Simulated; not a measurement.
# How settings change the result for Al(111)/Mo(100) interface (82 atoms), part 3 of 3

Aim: see how far forces, energy and pressure of Al(111)/Mo(100) interface (82 atoms) move when the settings change, and what each change costs. A setting counts as converged where the r.m.s. difference of forces stays under 1 % of the r.m.s. force.

Kohn-Sham DFT, PBE, PAW (set soft_2), plane waves.

The cell: 40 Al and 42 Mo. The host structure and its lattice constant were typed by rule, without a check against the phase diagram.

So far. Step 7 (Cutoff 250 eV): Forces differ from the reference by 29 meV/Å r.m.s., 9.8 % of their size, far over a tolerance of 1 %; the energy by +322 meV/atom and the pressure by +1.1 GPa. The setting is coarser than the default on purpose. Step 8 (Γ point alone): Forces differ from the reference by 120 meV/Å r.m.s., 40 % of their size, far over a tolerance of 1 %; the energy by -16 meV/atom and the pressure by -0.44 GPa. The setting is coarser than the default on purpose.

## (10) The reference in detail (continued)

Valence density in the ca plane at fractional y = 0.177, with atoms of Al and Mo within 0.2 Å of it. It is the smooth field of the valence electrons, not physical close to the nuclei.

Ten steps, logarithmic in the rise over the least value, from '_' (0.1 e/Å³) to '@' (6.3 e/Å³), each cell a mean:
```
::--------::::::::::==##@@@@%%++--::--==##@@@@%%**----
::::::::::::::::::::--==++++++----::----==++++==------
::::::::::::::::::::::::::::----------------::::------
--::::::::::::::::--------------------------==--------
::::::::::::::::::::--==**####**==------==**####++--::
::::::....::::::::::::==##%%%%##==--::--++##%%%%**==::
--::..____::::::::::::--++####++==------==++****==--::
----::::::::::::::::::----------==++++==----------::::
::----::::::::::....::::::::----++##%%##==--::::::::::
::::::::::::::::....::::::::----++##%%##==------::::::
::::::::........::::::----------====++==----------::::
::::::::..........::::::::----------::::::::::::::::::
::::::::::....::::::::::::::------====----::::::::::::
..::::::....::::....::::::::--==**%%%%##++--::::::::..
__..::......::::..__..::::::::==%%@@@@@@**--::::::____
..::::......::::::::::::::::--==**%%%%##++--::::::::..
::::......::::::::::::------------======----------::::
......::::::::::::::::--==++==------------====----::::
::..::::::::::::::::----++++++==--------========--::::
::::::::::::::::::::::----------========------------::
::::::::::::::::::::::::::::::----======----::----::::
::::::::::::::::::::::----------------------------::::
::::::::..__..::::::--**%%%%##==--::----++##%%##==--::
::::::::......::::--++%%@@@@@@**--::--++%%@@@@@@**--::
```
Columns run along c (9.7 Å), rows up along a (13.0 Å). Atoms in or near the plane, at fractional coordinates: Al at (0.97, 0.38), Al at (0.12, 0.73), Mo at (0.66, 0.39), Mo at (0.48, 0.00), Mo at (0.81, 0.00).

Electrostatic potential energy in the ca plane at fractional y = 0.177, with atoms of Al and Mo within 0.2 Å of it. With pseudopotentials it is smooth inside the atoms' cores, unlike the true potential.

Ten even steps from '0' (-41 eV) to '9' (15 eV), each cell a mean:
```
888877899972001699983001689
667899999998667999998667887
667899999999999999999999997
888999999999988999999988999
998889999998633589998523689
986767999997300379997301489
977876899998644689998645799
976667898788999987789999999
888899976667999862137999987
899999986668999862247999877
999999998889999987789999998
999999999999999999999999999
999999999899999998889999998
679999976768999841137999877
768999976777999710004899778
679999987678999841127999767
899999999999999998889999988
999988999998767899999888999
999988999998767899998778999
899999999999989988789999988
789999999999999987789999987
999877789999889999999989998
998767679985224799986324799
998767679971000499972000489
```
Columns run along c (9.7 Å; values clipped at the 3rd and 97th percentile), rows up along a (13.0 Å). Atoms in or near the plane, at fractional coordinates: Al at (0.97, 0.38), Al at (0.12, 0.73), Mo at (0.66, 0.39), Mo at (0.48, 0.00), Mo at (0.81, 0.00).

Mean Löwdin charges: Al -0.00, Mo +0.10 e (they miss 0.59 % of the electrons, so they add up to more than the cell's charge). Among metals such projection charges depend strongly on the orbitals used and are no measure of ionicity. Within 0.4 eV of the Fermi level the largest share is Mo d (76 % of the projected weight).

## (11) Structure statistics

Bonds and neighbours are counted at the geometry of the runs.

Density 6.21 g/cm³, 16.65 Å³ an atom.

Pair distribution functions g(r), in bins of 0.2 Å:

```csv
r (Å),total,Mo-Mo,Mo-Al,Al-Al
2.20,0.03,0.00,0.00,0.13
2.40,0.25,0.00,0.00,1.06
2.60,2.21,2.25,2.67,1.20
2.80,3.95,6.93,2.29,4.13
3.00,1.44,0.47,0.86,3.77
3.20,1.92,5.21,0.45,1.36
3.40,0.34,0.33,0.00,1.06
3.60,0.30,0.00,0.20,0.83
3.80,0.22,0.00,0.22,0.47
4.00,0.08,0.00,0.12,0.09
4.20,0.30,0.04,0.33,0.55
4.40,1.89,2.98,1.56,1.35
4.60,0.99,1.24,0.81,1.11
4.80,0.70,0.06,0.59,1.65
5.00,0.78,0.10,1.07,0.92
5.20,2.64,3.75,2.73,1.23
5.40,1.91,1.88,2.38,0.94
5.60,1.10,0.44,1.39,1.21
5.80,0.49,0.00,0.55,0.91
6.00,0.20,0.00,0.23,0.36
6.20,0.39,0.53,0.13,0.74
6.40,0.49,0.73,0.25,0.75
6.60,0.51,0.26,0.71,0.39
6.80,1.41,0.90,1.90,0.94
7.00,1.97,2.03,2.13,1.57
7.20,1.56,1.50,1.83,1.07
7.40,0.78,0.33,1.04,0.72
7.60,0.85,0.42,1.07,0.87
```

A closer look about Al2, which bears the longest force: 13 atoms, nearest first, numbered in the order of the input, with positions taken from that point.

```csv
atom,x,y,z,distance (Å),Löwdin charge (e),Fx,Fy,Fz (eV/Å)
Al2,0.00,0.00,0.00,0.00,-0.05,-0.70,-0.37,0.81
Al10,1.97,1.10,0.00,2.26,-0.05,0.70,0.37,0.81
Al13,-1.58,-1.00,-1.54,2.43,-0.01,0.49,0.13,-0.30
Mo74,-1.03,-0.65,2.21,2.52,0.02,-0.16,-0.08,0.48
Al4,-2.30,1.16,0.55,2.63,0.00,-0.06,-0.01,0.15
Al32,0.09,-2.59,0.50,2.64,0.02,-0.05,-0.15,-0.31
Al11,0.83,-0.61,-2.43,2.64,-0.10,-0.52,-0.07,-0.32
Al12,-0.52,2.64,-0.90,2.84,0.00,-0.25,0.52,0.38
Mo65,-0.10,2.31,1.90,2.99,0.10,0.10,-0.10,-0.57
Mo68,2.07,-1.21,1.90,3.06,0.10,-0.10,0.10,-0.57
Al40,2.49,-1.54,-0.90,3.07,0.00,0.25,-0.52,0.38
Al21,1.14,1.71,-2.43,3.18,-0.10,0.52,0.07,-0.32
Al34,-2.90,-1.74,0.61,3.44,0.00,-0.12,-0.06,0.19
```

## (12) Outcome

- free energy per atom: -2800.5674 eV/atom
- density: 6.212 g/cm³
- pressure: -0.6597 GPa
- r.m.s. force component: 0.2976 eV/Å
- wall time of the 7 DFT runs: 40 min

**Reading.** Tightening the reference moves its forces by 0.0012 % with the preset high at the same cutoff, within the tolerance. No finished run tests a higher cutoff or a denser k-mesh on its own, so convergence there is open, and in a cell without a clear gap sampling can be the largest error. Of the other numerical variants, cutoff 300 eV (4.0 %), cutoff 250 eV (9.8 %) and Γ point alone (40 %) lie over 1 %. Among the changes of functional, dispersion, potentials or spin set against this reference, r2SCAN+rVV10 (500 eV) moves the forces most, by 50 meV/Å r.m.s. (17 %).

168 levels are partly filled, by over 2 % (on the run's k-points), as in a metal.

Caveats: The geometry was minimised with a classical potential and isn't relaxed at this level: its force components are 0.30 eV/Å r.m.s. The stress is far from hydrostatic: its diagonal is 0.4, 0.8, -3.2 GPa, compression counted positive.

Measured cost of this study's runs, whether or not they are used above (Al20Mo21, 82 atoms), all on 4 threads of Arm Neoverse V2, shared host:

| run | level | k-mesh | cutoff | runs | wall time |
| --- | --- | --- | --- | --- | --- |
| SCF and DOS | PBE | 2×2×2 | 420 eV | 2 | 5.2 to 5.5 min each |
| SCF and DOS | r2SCAN | 2×2×2 | 500 eV | 1 | 9.8 min |
| SCF and DOS | r2SCAN+rVV10 | 2×2×2 | 500 eV | 1 | 13 min |
| SCF and DOS (altered settings) | PBE | 2×2×2 | 300 eV | 1 | 3 min |
| SCF and DOS (altered settings) | PBE | 2×2×2 | 250 eV | 1 | 2.5 min |
| SCF and DOS (altered settings) | PBE | 1×1×1 | 420 eV | 1 | 28 s |

[Logs are printed without paths, hosts, clocks, repeated set-up lines and the standing remarks that a program may print on its own settings, such as how far it seeks lower states.]

[Hosts, paths, dates, database ids (printed as entryN), source tags and the programs' standing remarks are cut or masked in the printed files.]
